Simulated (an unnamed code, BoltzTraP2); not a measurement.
# Band extrema and thermoelectric coefficients of Na3SeBr (invented, antiperovskite type)

Wanted: the gap, valleys, effective masses and constant-relaxation-time transport of Na3SeBr (invented, antiperovskite type).

Method: DFT LDA, scalar-relativistic, plane waves, PAW, in the unnamed code.

## Step 1: The structure

Symmetry: Pm-3m, No. 221, cubic system. Conventional cell: a = 6.000 Å, b = 6.000 Å, c = 6.000 Å, α = 90.00°, β = 90.00°, γ = 90.00°. Br has 12 Na at 4.24 Å nearest. Nearest to Se lie 6 Na at 3.00 Å. Nearest to Na lie 2 Se at 3.00 Å. Farther neighbours and most contacts between anions are not listed.

## Step 2: A first look on a coarse mesh

A cheap first run: it tells metal from semiconductor and sets the mesh and the occupations of what follows.

File input.yaml:

```yaml
crystal:
  lattice:
    - [6.0, 0.0, 0.0]
    - [0.0, 6.0, 0.0]
    - [0.0, 0.0, 6.0]
  atoms:
    - { symbol: Br, position: [0.0, 0.0, 0.0] }
    - { symbol: Se, position: [0.5, 0.5, 0.5] }
    - { symbol: Na, position: [0.5, 0.5, 0.0] }
    - { symbol: Na, position: [0.5, 0.0, 0.5] }
    - { symbol: Na, position: [0.0, 0.5, 0.5] }
kpoints:
  mp_grid: { grid: [4, 4, 4] }
hamiltonian:
  xc: lda
scf:
  occupations: { method: gaussian, width: 0.1 }
output:
  forces: true
  stress: true
  eigenvalues: true
```

Run with:

```
$ dft run input.yaml --threads 4 --pin off --max-ram 9216MiB --backend cpu --events-out ev --progress --plain --runs-dir out
```

Numbers of over 12 decimals in the logs are rounded to 6 here.

The log of the run:

```text
Engine: dft, aarch64-unknown-linux-gnu
Pseudopotentials: kind: paw
Pseudopotential: Br, paw, valence charge 7, recommended cutoff 420 eV (normal), Br.paw
Pseudopotential: Se, paw, valence charge 16, recommended cutoff 420 eV (normal), Se.paw
Pseudopotential: Na, paw, valence charge 9, recommended cutoff 420 eV (normal), Na.paw
Functional definition: SPW92
  exchange = slater_x
  correlation = pw_c
Crystal: 5 atoms, lattice volume = 216.000 Å³
Basis set: ecut = 420 eV, 4169 PW (Γ)
Bands: 30, of which v1, the nominal top of the filled ones, is band 25 counted from 1 (24 counted from 0)
Symmetry: 48 space group operations
Space group: Pm-3m (ITA 221), of the structure as read, at distance tolerance 6.0e-5 Å
k-points: 10 of 64
Non-local potential: Br, projectors of the file, l = 0: 2, l = 1: 2, l = 2: 2
Non-local potential: Se, projectors of the file, l = 0: 2, l = 1: 2, l = 2: 3, l = 3: 1
Non-local potential: Na, projectors of the file, l = 0: 3, l = 1: 2, l = 2: 1
PAW form: soft (Blöchl's): semilocal exchange-correlation on the pseudo side does not see the compensation charge
PAW frozen core: Br, regenerated for the run's functional, and the local potential with it (the file was generated under x = pbe(κ = 0.804, μ = 0.219515), c = pbe(β = 0.066725))
PAW frozen core: Se, regenerated for the run's functional, and the local potential with it (the file was generated under x = pbe(κ = 0.804, μ = 0.219515), c = pbe(β = 0.066725))
PAW frozen core: Na, regenerated for the run's functional, and the local potential with it (the file was generated under x = pbe(κ = 0.804, μ = 0.219515), c = pbe(β = 0.066725))
PAW one-centre angular grid: Br, 110 points (default); XC on 64 Gauss nodes
PAW one-centre angular grid: Se, 590 points (default); XC on 64 Gauss nodes
PAW one-centre angular grid: Na, 110 points (default); XC on 64 Gauss nodes
Initial density: superposition of atomic densities (neutral atoms: chi_scale 0, normalization atom), corrected by the library's trained network
Initial wavefunctions: pseudopotential atomic-orbital guess
Functional: x = slater, c = lda
SCF iter   1: F=—  HF=-12481.350639 eV  |F-HF|=—  |Δ(HF+E_count)|=         —  Δρ=5.01e-3  dr2=3.17e-2  ethr=1.77e-3  ⟨swp⟩=6.4  Hψ=1299  notcnv=0
preconditioner: auto → Resta (q_TF=auto, 2.138 Å⁻¹)  ε∞=2.6  [insulator: Δε(μ)=1.865 eV  Ē_g=8.009 eV  σ=0.100 eV  W_gap=1.00  n_scr=32 (ndim 8)  ℏωp=10.1 eV  f_vac=0.327  D(μ)=0.00/eV (n_scr^D=0)  ε∞_Penn≈2.6]
SCF iter   2: F=—  HF=-12481.335716 eV  |F-HF|=—  |Δ(HF+E_count)|=   1.49e-2  Δρ=1.35e-3  dr2=2.26e-3  ethr=6.34e-5  ⟨swp⟩=2.0  Hψ=633  notcnv=0
SCF iter   3: F=—  HF=-12481.335210 eV  |F-HF|=—  |Δ(HF+E_count)|=   5.06e-4  Δρ=5.07e-4  dr2=4.15e-4  ethr=4.52e-6  ⟨swp⟩=2.0  Hψ=418  notcnv=0
automatic band count: iteration 3 solves 29 bands in place of 30: the levels show a gap, and the empty bands left out lie too high to hold charge; the band table lists the bands solved (type scf.n_extra_bands for more)
SCF iter   4: F=—  HF=-12481.335180 eV  |F-HF|=—  |Δ(HF+E_count)|=   2.92e-5  Δρ=1.18e-4  dr2=4.98e-5  ethr=8.31e-7  ⟨swp⟩=2.1  Hψ=508  notcnv=0
SCF iter   5: F=—  HF=-12481.335128 eV  |F-HF|=—  |Δ(HF+E_count)|=   5.29e-5  Δρ=2.30e-5  dr2=1.13e-6  ethr=9.97e-8  ⟨swp⟩=2.0  Hψ=510  notcnv=0
SCF iter   6: F=—  HF=-12481.335128 eV  |F-HF|=—  |Δ(HF+E_count)|=   4.41e-7  Δρ=6.32e-6  dr2=1.09e-7  ethr=2.00e-10  ⟨swp⟩=7.1  Hψ=1169  notcnv=0
SCF iter   7: F=-12481.335128 eV  HF=-12481.335128 eV  |F-HF|=1.38e-9  |Δ(HF+E_count)|=   4.39e-8  Δρ=1.01e-6  dr2=2.54e-9  ethr=2.00e-10  ⟨swp⟩=4.0  Hψ=899  notcnv=0
SCF 1 converged in 7 iterations: F = -12481.335128 eV  dr2 = 2.54e-9
  greatest PAW one-centre occupation: 1.000 electrons in one spin orbital (limit 2), on the Se atom at site 1 (counted from 0), in its partial waves of l = 2
SCF converged after 7 iterations
Free energy (F): -12481.335128 eV
Harris-Foulkes:  -12481.335128 eV  (|F-HF|=1.38e-9)
Internal energy: -12481.335128 eV  (E = F + TS)
E sigma→0 (E₀):  -12481.335128 eV
Fermi energy:    0.220716 eV
--- Per-component energies (eV) ---
  E_band       = -1256.303544
  E_kinetic    = 610.799477
  E_local      = -8456.962022  (includes V_loc(G=0)·N_el)
  E_nonlocal   = -168.872435
  E_hartree    = 3513.709031
  E_xc         = -476.363154
  E_vxc        = -348.573230  (∫ρ·V_xc dr)
  E_paw        = -4721.772282  (= ΣΔE_a)
  E_vpaw       = 79.887959  (= ΣTr[D̂ρ^β])
  E_aug_tail   = -0.000698  (compensation charges beyond the density's cutoff)
  E_ewald      = -2784.719589
  E_core_change = 2.846544  (= ΣΔE_core)
  E_smearing   = -0.000000  (= −TS)
  E_closure    = -0.000000  (closes the sum)
  Σ components = -12481.335128   (vs F -12481.335128, Δ=0.00e0)
--- Forces (eV/Å), atoms counted from 1 ---
  atom   1  Br     0.00000000    -0.00000000     0.00000000
  atom   2  Se     0.00000000    -0.00000000     0.00000000
  atom   3  Na    -0.00000000    -0.00000000    -0.00000000
  atom   4  Na    -0.00000000    -0.00000000     0.00000000
  atom   5  Na     0.00000000     0.00000000     0.00000000
  max |Σ_I F_I| component: 7.19e-29 eV/Å
--- Stress (GPa, compression-positive) ---
       -3.371687      -0.000000       0.000000
        0.000000      -3.371687       0.000000
        0.000000      -0.000000      -3.371687
  P = ⅓ Tr σ = -3.3717 GPa (-33.717 kbar)
--- Band table (eV; the first three rows and the last of 10) ---
  k-point 0: bands = [... 21 lower, -1.3450, -0.6892, -0.6892, -0.6892, 1.1246, 3.6943, 3.6943, 6.4389]
  k-point 1: bands = [... 21 lower, -1.2916, -1.0137, -0.7381, -0.7381, 1.7447, 3.8247, 3.9509, 5.8710]
  k-point 2: bands = [... 21 lower, -1.2250, -1.2250, -0.8005, -0.8005, 2.6922, 3.2282, 4.5490, 4.9615]
  k-point 9: bands = [... 21 lower, -1.3834, -1.1570, -1.1570, -1.1570, 4.2187, 4.2187, 4.2187, 4.7799]
```

Run time: 1.1 s. Hardware: 4 threads of Arm Neoverse V2, shared host; peak memory 0.36 GiB.

This step gave:

```
free energy                         : -12481.3351 eV
pressure                            : -3.372 GPa
energy per atom                     : -2496.2670 eV
volume per atom                     : 43.20 Å³
VBM k                               : 0, 0, 0
CBM k                               : 0, 0, 0
gap on the ground-state mesh        : 1.814 eV
direct gap on the ground-state mesh : 1.814 eV
```

The cell starts stretched (-3.4 GPa), and the mesh shows a gap of 1.81 eV.

## Step 3: Relaxation

Band edges move by tens of meV for each per cent of volume, so cell and ions are relaxed before anything is read from the bands.

input.yaml, the sections that differ from step 2:

```yaml
kpoints:
  mp_grid: { grid: [6, 6, 6] }
scf:
  occupations: { method: gaussian, width: 0.02 }
output:
  forces: true
  stress: true
  eigenvalues: true
  write_density: true
  write_potential: true
  elf: true
  volumetric_format: npy
relax:
  adjacent_minimum: "off"
  f_tol: 0.005
  max_steps: 80
  cell: { stress_tol: 0.05 }
# crystal, hamiltonian: as in step 2
```

The log of the run:

```text
[...]
Crystal: 5 atoms, lattice volume = 216.000 Å³
Basis set: ecut = 420 eV, 4169 PW (Γ)
Bands: 30, of which v1, the nominal top of the filled ones, is band 25 counted from 1 (24 counted from 0)
Symmetry: 48 space group operations
[...]
k-points: 20 of 216
[...]
SCF iter   1: F=—  HF=-12481.350724 eV  |F-HF|=—  |Δ(HF+E_count)|=         —  Δρ=5.00e-3  dr2=3.17e-2  ethr=1.77e-3  ⟨swp⟩=7.2  Hψ=2473  notcnv=0
[...]
SCF iter   6: F=-12481.335463 eV  HF=-12481.335463 eV  |F-HF|=3.26e-8  |Δ(HF+E_count)|=   4.56e-7  Δρ=5.90e-6  dr2=9.34e-8  ethr=2.00e-10  ⟨swp⟩=13.9  Hψ=4253  notcnv=0
SCF 1 converged in 6 iterations: F = -12481.335463 eV  dr2 = 9.34e-8
[...]
relax step   1: F+E_penalty+E_count = -12481.33546327 eV  Δ(F+E_penalty+E_count) = +0.000e0 eV  max|allowed force component| = 5.408e-29 eV/Å  Δτ_max = 0.0000 Å  P = -3.372 GPa  Ω = 216.000 Å³  (6 SCF iters, dr2 threshold 1.00e-7 eV, accepted)
Crystal: 5 atoms, lattice volume = 196.729 Å³
Basis set: ecut = 420 eV, 3887 PW (Γ)
[...]
iter 1 solved again at ethr=9.91e-5 eV; its pass at ethr=3.10e-3 eV (dr2=4.95e-2 eV) is discarded
[...]
SCF iter   6: F=-12481.728870 eV  HF=-12481.728870 eV  |F-HF|=2.14e-7  |Δ(HF+E_count)|=   8.70e-8  Δρ=7.91e-6  dr2=1.53e-7  ethr=1.00e-9  ⟨swp⟩=8.7  Hψ=4398  notcnv=0
SCF 2 converged in 6 iterations: F = -12481.728870 eV  dr2 = 1.53e-7
relax step   2: F+E_penalty+E_count = -12481.72887023 eV  Δ(F+E_penalty+E_count) = -3.934e-1 eV  max|allowed force component| = 4.483e-29 eV/Å  Δτ_max = 0.0000 Å  P = -3.112 GPa  Ω = 196.729 Å³  energy of the carried Pulay correction = +8.720e-4 eV  (6 SCF iters, dr2 threshold 5.00e-7 eV, accepted)
Crystal: 5 atoms, lattice volume = 168.515 Å³
Basis set: ecut = 420 eV, 3287 PW (Γ)
[...]
SCF iter   7: F=-12482.199020 eV  HF=-12482.199020 eV  |F-HF|=1.37e-7  |Δ(HF+E_count)|=   7.36e-7  Δρ=6.73e-6  dr2=9.74e-8  ethr=1.00e-9  ⟨swp⟩=12.5  Hψ=4569  notcnv=0
SCF 3 converged in 7 iterations: F = -12482.199020 eV  dr2 = 9.74e-8
  Residual-converged pass: ⟨swp⟩=1.0  Hψ=680  notcnv=0  max |occ|·‖R‖ = 7.0e-9 eV (tolerance 1.0e-8 eV)  dr2=9.74e-8  dr2_onsite=1.02e-8  max |Δocc| = 0.0e0
relax step   3: F+E_penalty+E_count = -12482.19902006 eV  Δ(F+E_penalty+E_count) = -4.701e-1 eV  max|allowed force component| = 1.754e-28 eV/Å  Δτ_max = 0.0000 Å  P = -2.013 GPa  Ω = 168.515 Å³  energy of the carried Pulay correction = +2.307e-3 eV  (7 SCF iters, dr2 threshold 5.00e-7 eV, accepted)
[...]
relax step   4: F+E_penalty+E_count = -12482.34128645 eV  Δ(F+E_penalty+E_count) = -1.423e-1 eV  max|allowed force component| = 1.409e-29 eV/Å  Δτ_max = 0.0000 Å  P = +0.634 GPa  Ω = 143.136 Å³  energy of the carried Pulay correction = +3.791e-3 eV  (7 SCF iters, dr2 threshold 5.00e-7 eV, accepted)
[...]
relax step   5: F+E_penalty+E_count = -12482.34877162 eV  Δ(F+E_penalty+E_count) = -7.485e-3 eV  max|allowed force component| = 1.168e-29 eV/Å  Δτ_max = 0.0000 Å  P = -0.142 GPa  Ω = 148.493 Å³  energy of the carried Pulay correction = +3.461e-3 eV  (6 SCF iters, dr2 threshold 5.00e-7 eV, accepted)
[...]
relax step   6: F+E_penalty+E_count = -12482.34929727 eV  Δ(F+E_penalty+E_count) = -5.257e-4 eV  max|allowed force component| = 7.258e-30 eV/Å  Δτ_max = 0.0000 Å  P = -0.013 GPa  Ω = 147.533 Å³  energy of the carried Pulay correction = +3.519e-3 eV  (6 SCF iters, dr2 threshold 5.03e-8 eV, accepted)
[...]
SCF iter   6: F=-12482.346040 eV  HF=-12482.346040 eV  |F-HF|=5.46e-12  |Δ(HF+E_count)|=  4.18e-11  Δρ=1.06e-7  dr2=1.36e-11  ethr=1.00e-12  ⟨swp⟩=6.0  Hψ=2631  notcnv=0
SCF 7 converged in 6 iterations: F = -12482.346040 eV  dr2 = 1.36e-11
relax step   7: F+E_penalty+E_count = -12482.34603963 eV  Δ(F+E_penalty+E_count) = +3.258e-3 eV  max|allowed force component| = 2.670e-29 eV/Å  Δτ_max = 0.0000 Å  P = -0.020 GPa  Ω = 147.533 Å³  stress off target by 2.01e-2 GPa  SCF on the basis re-selected at this cell (its energy is not comparable with the rows above)  (6 SCF iters)
basis re-selected at this cell: Δ(F+E_penalty+E_count) = +3.258e-3 eV, ΔP = -0.007 GPa vs the last step (what re-selecting the basis moved, of the pressure what is left beyond the Pulay correction that the steps carried, after the strain that the cell walked since its last selection, with what the two solves' SCF thresholds leave and, on support functions, any second-order correction that the steps lacked; it is no measure of the basis error at this ecutwfc). The dense FFT grid was sized anew with the basis: this SCF ran on 36×36×36 points, the steps before it on 45×45×45, so part of this shift can come from that change (see relax.cell in the input reference). [rest of the remark cut]
SCF converged after 6 iterations
Free energy (F): -12482.346040 eV
[...]
Internal energy: -12482.346040 eV  (E = F + TS)
E sigma→0 (E₀):  -12482.346040 eV
Fermi energy:    2.385392 eV
[...]
--- Stress (GPa, compression-positive) ---
       -0.020059       0.000000       0.000000
        0.000000      -0.020059      -0.000000
        0.000000      -0.000000      -0.020059
  P = ⅓ Tr σ = -0.0201 GPa (-0.201 kbar)
--- Band table (eV; the first three rows and the last of 20) ---
  k-point 0: bands = [... 21 lower, 0.0656, 1.2677, 1.2677, 1.2677, 3.5029, 6.1386, 6.1386, 9.0673, ... 1 higher]
  k-point 1: bands = [... 21 lower, 0.1089, 0.9606, 1.2171, 1.2171, 3.9689, 6.2866, 6.4111, 8.7964, ... 1 higher]
  k-point 2: bands = [... 21 lower, 0.2108, 0.4861, 1.1001, 1.1001, 4.9377, 6.6549, 6.7149, 8.5014, ... 1 higher]
  k-point 19: bands = [... 21 lower, -0.0536, 0.4389, 0.4389, 0.4389, 7.0501, 7.0501, 7.0501, 7.9909, ... 1 higher]
--- Relaxed structure (6 steps of the walk, 6 accepted, 1 SCFs on fresh bases) ---
  F+E_penalty+E_count = -12482.34603963 eV   max|allowed force component| = 2.670e-29 eV/Å   (the final SCF, on the basis selected at the relaxed cell)
  cell:  # Å, volume = 147.5327 Å³
    - [5.283999, 0, 0]
    - [0, 5.283999, 0]
    - [0, 0, 5.283999]
  atoms:
    - { symbol: Br, position: [0, 0, 0] }
    - { symbol: Se, position: [0.5, 0.5, 0.5] }
    - { symbol: Na, position: [0.5, 0.5, 0] }
    - { symbol: Na, position: [0.5, 0, 0.5] }
    - { symbol: Na, position: [0, 0.5, 0.5] }
```

It took 14 s on 4 threads; peak memory 0.35 GiB; 52 s of CPU time.

The steps of the relaxation:

| step | energy less that of the first step (eV) | largest force component (eV/Å) | pressure (GPa) | volume (Å³) |
| --- | --- | --- | --- | --- |
| 1 | 0.0000 | 0.0000 | -3.37 | 216.00 |
| 2 | -0.3934 | 0.0000 | -3.11 | 196.73 |
| 3 | -0.8636 | 0.0000 | -2.01 | 168.51 |
| 4 | -1.0058 | 0.0000 | 0.63 | 143.14 |
| 5 | -1.0133 | 0.0000 | -0.14 | 148.49 |
| 6 | -1.0138 | 0.0000 | -0.01 | 147.53 |
| 7* | -1.0106 | 0.0000 | -0.02 | 147.53 |

Relaxation steps marked * repeat the geometry before them on a plane-wave basis chosen anew for their cell, so energy and pressure can jump there.

Forces are held to the 48 operations that the run works with; a distortion that breaks them can't arise in this run.

```
conventional cell, symmetrised  before  after   change
                         a (Å)   6.000  5.284  -11.9 %
                         b (Å)   6.000  5.284  -11.9 %
                         c (Å)   6.000  5.284  -11.9 %
              volume (Å³/atom)   43.20  29.51  -31.7 %
```

Final coordinates:

```cif
data_structure
_symmetry_space_group_name_H-M 'P 1'
_symmetry_Int_Tables_number 1
_cell_length_a 5.2840
_cell_length_b 5.2840
_cell_length_c 5.2840
_cell_angle_alpha 90.000
_cell_angle_beta 90.000
_cell_angle_gamma 90.000
_cell_volume 147.53
loop_
_atom_site_label
_atom_site_type_symbol
_atom_site_fract_x
_atom_site_fract_y
_atom_site_fract_z
_atom_site_occupancy
Br1 Br 0.00000 0.00000 0.00000 1
Se2 Se 0.50000 0.50000 0.50000 1
Na3 Na 0.50000 0.50000 0.00000 1
Na4 Na 0.50000 0.00000 0.50000 1
Na5 Na 0.00000 0.50000 0.50000 1
```

Numbers from this step:

```
free energy                         : -12482.3460 eV
pressure                            : -0.02006 GPa
energy per atom                     : -2496.4692 eV
volume per atom                     : 29.51 Å³
gap on the ground-state mesh        : 2.235 eV
direct gap on the ground-state mesh : 2.235 eV
```

Valence density in the ac plane at fractional y = 0.500, with atoms of Se and Na within 0.2 Å of it. It is the smooth field of the valence electrons, not physical close to the nuclei.

Ten steps, logarithmic in the rise over the least value, from '0' (0 e/Å³) to '9' (28 e/Å³), each cell a mean:
```
000001687400000
000000244100000
000000011000000
000000111100000
000001222110000
420012455311014
862113698521147
862113799521148
641012576421026
210011233210001
000001111100000
000000011000000
000000122000000
000001466200000
000002688400000
```
Columns run along a (5.3 Å), rows up along c (5.3 Å). Atoms in or near the plane, at fractional coordinates: Se at (0.50, 0.50), Na at (0.50, 0.00), Na at (0.00, 0.50).

ELF in the ac plane at fractional y = 0.500, with atoms of Se and Na within 0.2 Å of it. It is the smooth field of the valence electrons, not physical close to the nuclei.

Values, 15 rows by 15 columns, each cell a mean:
```
0.01 0.01 0.01 0.01 0.02 0.31 0.58 0.46 0.52 0.54 0.11 0.01 0.01 0.01 0.01
0.01 0.01 0.02 0.03 0.02 0.08 0.32 0.45 0.42 0.20 0.03 0.03 0.02 0.02 0.01
0.01 0.01 0.04 0.12 0.17 0.13 0.10 0.11 0.11 0.11 0.15 0.16 0.08 0.02 0.01
0.01 0.01 0.06 0.28 0.52 0.58 0.56 0.54 0.55 0.57 0.57 0.43 0.16 0.03 0.01
0.16 0.06 0.05 0.33 0.70 0.78 0.80 0.80 0.80 0.79 0.76 0.57 0.15 0.03 0.11
0.59 0.42 0.09 0.27 0.74 0.80 0.77 0.70 0.73 0.80 0.79 0.57 0.11 0.20 0.54
0.42 0.56 0.22 0.22 0.74 0.80 0.60 0.31 0.40 0.73 0.80 0.55 0.11 0.42 0.52
0.32 0.55 0.26 0.21 0.74 0.79 0.54 0.20 0.31 0.70 0.80 0.54 0.11 0.45 0.46
0.57 0.52 0.15 0.24 0.74 0.80 0.71 0.54 0.60 0.77 0.80 0.56 0.10 0.32 0.58
0.40 0.20 0.05 0.30 0.73 0.80 0.80 0.79 0.80 0.80 0.78 0.58 0.13 0.08 0.31
0.02 0.02 0.06 0.32 0.63 0.73 0.74 0.74 0.74 0.74 0.70 0.52 0.17 0.02 0.02
0.01 0.01 0.05 0.19 0.32 0.30 0.24 0.21 0.22 0.27 0.33 0.28 0.12 0.03 0.01
0.01 0.01 0.03 0.05 0.06 0.05 0.15 0.26 0.22 0.09 0.05 0.06 0.04 0.02 0.01
0.01 0.01 0.01 0.01 0.02 0.20 0.52 0.55 0.56 0.42 0.06 0.01 0.01 0.01 0.01
0.01 0.01 0.01 0.01 0.02 0.40 0.57 0.32 0.42 0.59 0.16 0.01 0.01 0.01 0.01
```
Columns run along a (5.3 Å), rows up along c (5.3 Å). Atoms in or near the plane, at fractional coordinates: Se at (0.50, 0.50), Na at (0.50, 0.00), Na at (0.00, 0.50).

Electrostatic potential energy in the ac plane at fractional y = 0.500, with atoms of Se and Na within 0.2 Å of it. With pseudopotentials it is smooth inside the atoms' cores, unlike the true potential.

Ten even steps from '_' (-59 eV) to '@' (6 eV), each cell a mean:
```
@@@@@@@@@@%%==__..**@@@@@@@@@@
@@@@@@@@@@@@##****%%@@@@@@@@@@
@@@@@@@@@@@@@@@@@@@@@@@@@@@@@@
@@@@@@@@@@@@@@@@@@@@@@@@@@@@@@
%%@@@@@@@@@@%%##%%@@@@@@@@@@@@
++##@@@@@@%%******##@@@@@@%%**
__--%%@@@@**##%%%%**%%@@@@**..
__::%%@@@@**##%%%%**##@@@@**__
::++%%@@@@##**####**%%@@@@##==
%%%%@@@@@@@@##****%%@@@@@@@@%%
@@@@@@@@@@@@@@@@@@@@@@@@@@@@@@
@@@@@@@@@@@@@@@@@@@@@@@@@@@@@@
@@@@@@@@@@@@%%%%%%@@@@@@@@@@@@
@@@@@@@@@@%%++::--##@@@@@@@@@@
@@@@@@@@@@%%::____++%%@@@@@@@@
```
Columns run along a (5.3 Å; values clipped at the 3rd and 97th percentile), rows up along c (5.3 Å). Atoms in or near the plane, at fractional coordinates: Se at (0.50, 0.50), Na at (0.50, 0.00), Na at (0.00, 0.50).

## Step 4: Relaxation

This relaxation starts from the cell in which the run before ended, with a plane-wave basis chosen for that cell.

Edit input.yaml of step 3 so:

```diff
@@ -2,5 +2,5 @@
   lattice:
-    - [6.0, 0.0, 0.0]
-    - [0.0, 6.0, 0.0]
-    - [0.0, 0.0, 6.0]
+    - [5.2839990203, 0.0, 0.0]
+    - [0.0, 5.2839990203, 0.0]
+    - [0.0, 0.0, 5.2839990203]
   atoms:
```

The log of the run:

```text
[...]
Crystal: 5 atoms, lattice volume = 147.533 Å³
Basis set: ecut = 420 eV, 2897 PW (Γ)
Bands: 30, of which v1, the nominal top of the filled ones, is band 25 counted from 1 (24 counted from 0)
Symmetry: 48 space group operations
[...]
k-points: 20 of 216
[...]
--- Relaxed structure (1 steps of the walk, 1 accepted, 1 SCFs on fresh bases) ---
[...]
cell:  # Å, volume = 147.5327 Å³
    - [5.2839990203, 0.0, 0.0]
    - [0.0, 5.2839990203, 0.0]
    - [0.0, 0.0, 5.2839990203]
  atoms:
    - { symbol: Br, position: [0.0, 0.0, 0.0] }
    - { symbol: Se, position: [0.5, 0.5, 0.5] }
    - { symbol: Na, position: [0.5, 0.5, 0.0] }
    - { symbol: Na, position: [0.5, 0.0, 0.5] }
    - { symbol: Na, position: [0.0, 0.5, 0.5] }
[key lines of the parts left out:]
SCF converged after 5 iterations
Free energy (F): -12482.346040 eV
Fermi energy:    2.385390 eV
P = ⅓ Tr σ = -0.0201 GPa (-0.201 kbar)
```

It took 2.7 s on 4 threads; peak memory 0.3 GiB.

Little changed from the start: no atom moved by 0.005 Å and no cell edge by 0.1 %.

[end of part 1 of 4]

[Launcher and loader lines and one remark on files are left out of these logs.]

[Logs are printed without paths, hosts, clocks, repeated set-up lines and the standing remarks that a program may print on its own settings, such as how far it seeks lower states.]

[Hosts, paths, dates, database ids (printed as entryN), source tags and the programs' standing remarks are cut or masked in the printed files.]
